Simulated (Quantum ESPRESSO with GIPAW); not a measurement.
# Solid-state NMR of GaH12C3N by GIPAW

Aim: the magnetic shielding of every site in GaH12C3N.

Calculated with Quantum ESPRESSO with GIPAW 8.0dev (patched build); DFT, PBE, plane-wave PAW (pslibrary 1.0.0 recipes), scalar-relativistic, GIPAW; a patched development version of the program.

## 1. Starting point

The structure is trigonal, space group R3m (No. 160). Conventional cell: a = 9.297 Å, b = 9.297 Å, c = 6.665 Å, α = 90.00°, β = 90.00°, γ = 120.00°. Nearest to Ga lie 3 H at 1.58 Å and 1 N at 2.11 Å. Nearest to N lie 3 C at 1.48 Å and 1 Ga at 2.11 Å and 9 H at 2.12 to 2.14 Å. C has 3 H at 1.10 Å and 1 N at 1.48 Å nearest. Nearest to H lie 1 C at 1.10 Å. H has 1 C at 1.10 Å nearest. Nearest to H lie 1 Ga at 1.58 Å. Farther neighbours and most contacts between anions are not listed.

The cell is an entry of the Crystallography Open Database; it need not be the form that is stable at ambient conditions.

This structure had its atoms relaxed beforehand (DFT, PBE, plane-wave PAW (pslibrary 1.0.0 recipes), Quantum ESPRESSO with GIPAW), starting from the database entry, since shieldings follow bond lengths closely.

## 2. The SCF step

GIPAW is a response on top of the ground state, so the wavefunctions come first. Their errors pass straight into the induced current, hence the tight threshold. No empty states are asked for: the response is solved without them. The mesh has a spacing of 0.31 Å⁻¹ at most. The PAW files were made with ld1.x from the pslibrary 1.0.0 recipes, with GIPAW reconstruction switched on.

scf.in

```
&control
  calculation = 'scf'
  prefix = 'x'
  outdir = './tmp/'
  pseudo_dir = './'
/
&system
  ibrav = 0
  nat = 17
  ntyp = 4
  ecutwfc = 70
  ecutrho = 420
  nbnd = 21
/
&electrons
  conv_thr = 1.0d-10
  mixing_beta = 0.7
  electron_maxstep = 100
/
ATOMIC_SPECIES
  Ga 69.723 Ga.pbe-dn-kjpaw_psl.1.0.0-gipaw.UPF
  N 14.007 N.pbe-n-kjpaw_psl.1.0.0-gipaw.UPF
  C 12.011 C.pbe-n-kjpaw_psl.1.0.0-gipaw.UPF
  H 1.008 H.pbe-kjpaw_psl.1.0.0-gipaw.UPF
CELL_PARAMETERS angstrom
  4.64855000 2.68384159 2.22153333
  -4.64855000 2.68384159 2.22153333
  0.00000000 -5.36768319 2.22153333
ATOMIC_POSITIONS crystal
  Ga 0.80652222 0.80652222 0.80652222
  N 0.12329910 0.12329910 0.12329910
  C 0.28274553 0.02190071 0.28274553
  C 0.02190071 0.28274553 0.28274553
  C 0.28274553 0.28274553 0.02190071
  H 0.45002349 0.18296639 0.45002349
  H 0.18296639 0.45002349 0.45002349
  H 0.45002349 0.45002349 0.18296639
  H 0.35488289 0.90218353 0.16259934
  H 0.16259934 0.35488289 0.90218353
  H 0.90218353 0.16259934 0.35488289
  H 0.16259934 0.90218353 0.35488289
  H 0.90218353 0.35488289 0.16259934
  H 0.35488289 0.16259934 0.90218353
  H 0.66620744 0.95472716 0.66620744
  H 0.95472716 0.66620744 0.66620744
  H 0.66620744 0.66620744 0.95472716
K_POINTS automatic
  4 4 4 0 0 0
```

Run with:

```
mpirun -np 4 pw.x -nk 4 -in scf.in > scf.out
```

The program printed:

```text
[...]
as large as its charge; the limit is 4.5
     Functions over the limit replaced by smooth ones with the moment of the charge, as mend_augmentation asks: 1
     This moves results (see INPUT_PW). Waves and levels in the save fit builds from 8.0dev_s219 on
     using ibrav=0 with symmetry is DISCOURAGED, use correct ibrav instead

     bravais-lattice index     =            0
     lattice parameter (alat)  =      10.9779  a.u.
     unit-cell volume          =    1122.2124 (a.u.)^3
     number of atoms/cell      =           17
     number of atomic types    =            4
     number of electrons       =        42.00
     number of Kohn-Sham states=           21
     kinetic-energy cutoff     =      70.0000  Ry
     charge density cutoff     =     420.0000  Ry
     scf convergence threshold =      1.0E-10
     mixing beta               =       0.7000
     number of iterations used =            8  plain     mixing
     Exchange-correlation= SLA-PW-PBX-PBC
                           (   1   4   3   4   0   0   0)
[...]
Ga               13.00    69.72300     Ga( 1.00)
     N                 5.00    14.00700     N ( 1.00)
     C                 4.00    12.01100     C ( 1.00)
     H                 1.00     1.00800     H ( 1.00)

      6 Sym. Ops. (no inversion) found
[...]
number of k points=    13
[...]
Dense  grid:   163029 G-vectors     FFT dimensions: (  72,  72,  72)

     Smooth grid:    88751 G-vectors     FFT dimensions: (  60,  60,  60)

     Check: negative core charge=   -0.000002

     Initial potential from superposition of free atoms

     starting charge      41.9968, renormalised to      42.0000
     Starting wfcs are   37 randomized atomic wfcs

     Self-consistent Calculation

     iteration #  1     ecut=    70.00 Ry     beta= 0.70
     Davidson diagonalization with overlap
     ethr =  1.00E-02,  avg # of iterations =  2.0

     total energy              =    -375.26489570 Ry
     estimated scf accuracy    <       1.28756137 Ry

     iteration #  2     ecut=    70.00 Ry     beta= 0.70
     Davidson diagonalization with overlap
     ethr =  3.07E-03,  avg # of iterations =  3.0

     total energy              =    -375.49671606 Ry
     estimated scf accuracy    <       0.30048584 Ry

     iteration #  3     ecut=    70.00 Ry     beta= 0.70
     Davidson diagonalization with overlap
     ethr =  7.15E-04,  avg # of iterations =  4.5

     total energy              =    -375.56720963 Ry
     estimated scf accuracy    <       0.03360446 Ry

[...]
total energy              =    -375.59566211 Ry
[...]
iteration # 11     ecut=    70.00 Ry     beta= 0.70
     Davidson diagonalization with overlap
     ethr =  1.59E-11,  avg # of iterations =  8.0

     total energy              =    -375.59566211 Ry
     estimated scf accuracy    <          1.2E-09 Ry

     iteration # 12     ecut=    70.00 Ry     beta= 0.70
     Davidson diagonalization with overlap
     ethr =  2.80E-12,  avg # of iterations =  4.5

     End of self-consistent calculation
     [one-electron energies left out]

!    total energy              =    -375.59566211 Ry
     total all-electron energy =     -4240.351374 Ry
     estimated scf accuracy    <          7.1E-11 Ry

     The total energy is the sum of the following terms:
     one-electron contribution =    -222.75800197 Ry
     hartree contribution      =     130.52508812 Ry
     xc contribution           =     -66.37173607 Ry
     ewald contribution        =     -79.17251969 Ry
     one-center paw contrib.   =    -137.81849250 Ry

     convergence has been achieved in  12 iterations
[...]
JOB DONE.
```

The job ended after 42 s (4 MPI ranks of Arm Neoverse V1, shared host; peak memory 1.2 GiB).

It converged in 12 cycles to an estimated accuracy of 7e-11 Ry, on 13 irreducible k-points.

## 3. Shieldings

A uniform field breaks periodicity, so gipaw.x applies it as a wave of small q and takes the limit. It solves for the first-order states, builds the induced current and gets the field at each nucleus by Biot–Savart; the PAW spheres add what the smooth waves miss near the nuclei. pawproj makes the reconstruction use the PAW data sets' own projectors.

nmr.in

```
&inputgipaw
  job = 'nmr'
  prefix = 'x'
  tmp_dir = './tmp/'
  restart_mode = 'from_scratch'
  verbosity = 'low'
  q_gipaw = 0.01
  spline_ps = .true.
  conv_threshold = 1.0d-11
  use_nmr_macroscopic_shape = .false.
  pawproj(1) = .true.
  pawproj(2) = .true.
  pawproj(3) = .true.
  pawproj(4) = .true.
/
```

Run with:

```
mpirun -np 4 gipaw.x -in nmr.in > nmr.out
```

The program printed:

```text
[banner, memory and clock lines left out]
[a note of our patched build left out]

     Parallelizing q-star over 1 images

     IMPORTANT: XC functional enforced from input :
     Exchange-correlation= PBE
                           (   1   4   3   4   0   0   0)
     Any further DFT definition will be discarded
     Please, verify this is what you really want

     In Ga.pbe-dn-kjpaw_psl.1.0.0-gipaw.UPF the largest augmentation function (projectors 3 and 5, L = 1) is 5.5 times
     as large as its charge; the limit is 4.5
     Functions over the limit replaced by smooth ones with the moment of the charge, as in the saved run: 1

     Check: negative core charge=   -0.000002
[...]
projs nearly linearly dependent: l=0  n1,n2= 1, 2  s=  0.99968852
[...]
WARNING: some symmetry operations do not permute x, y and z, so the susceptibility and the shape term are
     wrong: all shieldings move alike (in wurtzite BN nosym gave 13 and 6 ppm more at 3 and 6 points an axis).
     Run pw.x with nosym, and raise the mesh until the susceptibility stays

     alpha_pv=     35.1933 eV

     spline_ps is .false., expect some extrapolation errors

     q-space interpolation up to    84.00 Rydberg

     GIPAW job: nmr
     NMR macroscopic correction: no
[...]
Computing the magnetic susceptibility     isolve=0    ethr=  0.1000E-10
     Starting from scratch
     k-point #    1 of    13      pool #  1    cpu time:       1.4
[...]
End of magnetic susceptibility calculation

     f-sum rule (1st term):
           -33.7635         -0.0000          0.0000
             0.0000        -33.7635         -0.0000
             0.0000         -0.0000        -33.7424

     f-sum rule (2nd term):
            -0.4375          0.0000         -0.0000
             0.0000         -0.4375         -0.0000
            -0.0000         -0.0000         -0.4585

     f-sum rule (should be   -34.2005):
           -34.2009         -0.0000          0.0000
             0.0000        -34.2009         -0.0000
             0.0000         -0.0000        -34.2010

[... susceptibilities left out ...]
     Contributions to the NMR chemical shifts: -------------------------------

     Macroscopic shape contribution in ppm:                    0.00
             0.0000          0.0000          0.0000
             0.0000          0.0000          0.0000
             0.0000          0.0000          0.0000

     Core contribution in ppm:

     Atom  1  Ga  pos: (  0.000000 -0.000000  0.925276)  core sigma:        2363.10
     Atom  2  N   pos: (  0.000000 -0.000000  0.141454)  core sigma:         235.78
     Atom  3  C   pos: (  0.208728 -0.120509  0.224627)  core sigma:         200.51
     Atom  4  C   pos: ( -0.208728 -0.120509  0.224627)  core sigma:         200.51
     Atom  5  C   pos: (  0.000000  0.241018  0.224627)  core sigma:         200.51
     Atom  6  H   pos: (  0.213699 -0.123379  0.414159)  core sigma:           0.00
     Atom  7  H   pos: ( -0.213699 -0.123379  0.414159)  core sigma:           0.00
     Atom  8  H   pos: (  0.000000  0.246758  0.414159)  core sigma:           0.00
     Atom  9  H   pos: ( -0.437950  0.430519  0.542900)  core sigma:           0.00
     Atom 10  H   pos: ( -0.153865 -0.594535  0.542900)  core sigma:           0.00
     Atom 11  H   pos: (  0.591815  0.164016  0.542900)  core sigma:           0.00
     Atom 12  H   pos: ( -0.591815  0.164016  0.542900)  core sigma:           0.00
     Atom 13  H   pos: (  0.437950  0.430519  0.542900)  core sigma:           0.00
     Atom 14  H   pos: (  0.153865 -0.594535  0.542900)  core sigma:           0.00
     Atom 15  H   pos: ( -0.230873  0.133295  0.874635)  core sigma:           0.00
     Atom 16  H   pos: (  0.230873  0.133295  0.874635)  core sigma:           0.00
     Atom 17  H   pos: (  0.000000 -0.266590  0.874635)  core sigma:           0.00

     Bare contribution in ppm:

     Atom  1  Ga  pos: (  0.000000 -0.000000  0.925276)  bare sigma:        -131.17
[...]
Atom  2  N   pos: (  0.000000 -0.000000  0.141454)  bare sigma:          33.89
[...]
Atom  3  C   pos: (  0.208728 -0.120509  0.224627)  bare sigma:         -17.44
[...]
Atom  4  C   pos: ( -0.208728 -0.120509  0.224627)  bare sigma:         -17.44
[...]
Atom  5  C   pos: (  0.000000  0.241018  0.224627)  bare sigma:         -17.44
[...]
Atom  6  H   pos: (  0.213699 -0.123379  0.414159)  bare sigma:          22.33
[...]
Atom  7  H   pos: ( -0.213699 -0.123379  0.414159)  bare sigma:          22.33
[...]
Atom  8  H   pos: (  0.000000  0.246758  0.414159)  bare sigma:          22.33
[...]
Atom  9  H   pos: ( -0.437950  0.430519  0.542900)  bare sigma:          21.62
[...]
Atom 10  H   pos: ( -0.153865 -0.594535  0.542900)  bare sigma:          21.62
[...]
Atom 11  H   pos: (  0.591815  0.164016  0.542900)  bare sigma:          21.62
[...]
Atom 12  H   pos: ( -0.591815  0.164016  0.542900)  bare sigma:          21.62
[...]
Atom 13  H   pos: (  0.437950  0.430519  0.542900)  bare sigma:          21.62
[...]
Atom  8  H   pos: (  0.000000  0.246758  0.414159)  para_oo sigma:           0.00
[...]
Atom  9  H   pos: ( -0.437950  0.430519  0.542900)  para_oo sigma:           0.00
[...]
Atom 10  H   pos: ( -0.153865 -0.594535  0.542900)  para_oo sigma:           0.00
[...]
Atom 11  H   pos: (  0.591815  0.164016  0.542900)  para_oo sigma:           0.00
[...]
Atom 12  H   pos: ( -0.591815  0.164016  0.542900)  para_oo sigma:           0.00
[...]
Atom 13  H   pos: (  0.437950  0.430519  0.542900)  para_oo sigma:           0.00
[...]
Atom 14  H   pos: (  0.153865 -0.594535  0.542900)  para_oo sigma:           0.00
[...]
Atom 15  H   pos: ( -0.230873  0.133295  0.874635)  para_oo sigma:           0.00
[...]
Atom 16  H   pos: (  0.230873  0.133295  0.874635)  para_oo sigma:           0.00
[...]
Atom 17  H   pos: (  0.000000 -0.266590  0.874635)  para_oo sigma:           0.00
[...]
Paramagnetic US L_R Q_R contribution in ppm:

     Atom  1  Ga  pos: (  0.000000 -0.000000  0.925276)  para_lq sigma:        1305.67
[...]
Atom  2  N   pos: (  0.000000 -0.000000  0.141454)  para_lq sigma:         -48.72
[...]
Atom  3  C   pos: (  0.208728 -0.120509  0.224627)  para_lq sigma:         -21.41
[...]
Atom  4  C   pos: ( -0.208728 -0.120509  0.224627)  para_lq sigma:         -21.41
[...]
Atom  5  C   pos: (  0.000000  0.241018  0.224627)  para_lq sigma:         -21.41
[...]
Atom  6  H   pos: (  0.213699 -0.123379  0.414159)  para_lq sigma:           0.00
[...]
Atom  7  H   pos: ( -0.213699 -0.123379  0.414159)  para_lq sigma:           0.00
[...]
Atom  8  H   pos: (  0.000000  0.246758  0.414159)  para_lq sigma:           0.00
[...]
Atom  9  H   pos: ( -0.437950  0.430519  0.542900)  para_lq sigma:           0.00
[...]
Atom 10  H   pos: ( -0.153865 -0.594535  0.542900)  para_lq sigma:           0.00
[...]
Atom 11  H   pos: (  0.591815  0.164016  0.542900)  para_lq sigma:           0.00
[...]
Atom 12  H   pos: ( -0.591815  0.164016  0.542900)  para_lq sigma:           0.00
[...]
Atom 13  H   pos: (  0.437950  0.430519  0.542900)  para_lq sigma:           0.00
[...]
Atom 14  H   pos: (  0.153865 -0.594535  0.542900)  para_lq sigma:           0.00
[...]
Atom 15  H   pos: ( -0.230873  0.133295  0.874635)  para_lq sigma:           0.00
[...]
Atom 16  H   pos: (  0.230873  0.133295  0.874635)  para_lq sigma:           0.00
[...]
Atom 17  H   pos: (  0.000000 -0.266590  0.874635)  para_lq sigma:           0.00
[...]
Total NMR chemical shifts in ppm: ---------------------------------------
     (adopting the Simpson convention for anisotropy and asymmetry)-----------

     Atom  1  Ga  pos: (  0.000000 -0.000000  0.925276)  Total sigma:        1405.59
          1353.7945          0.0000          0.0000
             0.0000       1353.7945         -0.0000
             0.0000         -0.0000       1509.1871

     Ga      1    anisotropy:    155.39    eta:    0.0000
[...]
Atom  2  N   pos: (  0.000000 -0.000000  0.141454)  Total sigma:         187.51
           194.4348         -0.0000         -0.0000
             0.0000        194.4348         -0.0000
             0.0000         -0.0000        173.6564

     N       2    anisotropy:    -20.78    eta:    0.0000
[...]
Atom  3  C   pos: (  0.208728 -0.120509  0.224627)  Total sigma:         114.35
           140.1839        -30.9171         17.7032
           -30.9171        104.4840        -10.2209
            20.5306        -11.8534         98.3770

     C       3    anisotropy:     76.45    eta:    0.0876
[...]
Atom  4  C   pos: ( -0.208728 -0.120509  0.224627)  Total sigma:         114.35
[... its tensor is left out ...]
     Atom  5  C   pos: (  0.000000  0.241018  0.224627)  Total sigma:         114.35
[... its tensor is left out ...]
     Atom  6  H   pos: (  0.213699 -0.123379  0.414159)  Total sigma:          23.47
            23.1616         -1.1917          4.2415
            -1.1917         21.7855         -2.4488
             2.0508         -1.1840         25.4627

     H       6    anisotropy:      7.36    eta:    0.0331
[...]
Atom  7  H   pos: ( -0.213699 -0.123379  0.414159)  Total sigma:          23.47
[... its tensor is left out ...]
     Atom  8  H   pos: (  0.000000  0.246758  0.414159)  Total sigma:          23.47
[... its tensor is left out ...]
     Atom  9  H   pos: ( -0.437950  0.430519  0.542900)  Total sigma:          22.77
            28.1410          0.4516         -0.9858
            -1.1785         19.7860         -0.1625
             0.1486         -0.1478         20.3726

     H       9    anisotropy:      8.12    eta:    0.1249
[...]
Atom 10  H   pos: ( -0.153865 -0.594535  0.542900)  Total sigma:          22.77
[... its tensor is left out ...]
     Atom 11  H   pos: (  0.591815  0.164016  0.542900)  Total sigma:          22.77
[... its tensor is left out ...]
     Atom 12  H   pos: ( -0.591815  0.164016  0.542900)  Total sigma:          22.77
[... its tensor is left out ...]
     Atom 13  H   pos: (  0.437950  0.430519  0.542900)  Total sigma:          22.77
[... its tensor is left out ...]
     Atom 14  H   pos: (  0.153865 -0.594535  0.542900)  Total sigma:          22.77
[... its tensor is left out ...]
     Atom 15  H   pos: ( -0.230873  0.133295  0.874635)  Total sigma:          21.74
            21.8586         -1.8119          1.9302
            -1.8119         19.7664         -1.1144
             1.7652         -1.0192         23.5925

     H      15    anisotropy:      5.51    eta:    0.6449
[...]
Atom 16  H   pos: (  0.230873  0.133295  0.874635)  Total sigma:          21.74
[... its tensor is left out ...]
     Atom 17  H   pos: (  0.000000 -0.266590  0.874635)  Total sigma:          21.74
[... its tensor is left out ...]
```

The job ended after 7.6 min (4 MPI ranks; peak memory 0.77 GiB; 30 min of CPU time).

(Part 1 of 2 ends here.)

[Banner, clock, file and message-heading lines were taken out of the pw.x and gipaw.x logs.]

[Logs are printed without paths, hosts, clocks, repeated set-up lines and the standing remarks that a program may print on its own settings, such as how far it seeks lower states.]

[Hosts, paths, dates, database ids (printed as entryN), source tags and the programs' standing remarks are cut or masked in the printed files.]

[Where no reference line passes its bar on scatter, no shift is given, so a measured shift of this compound may stand uncompared.]
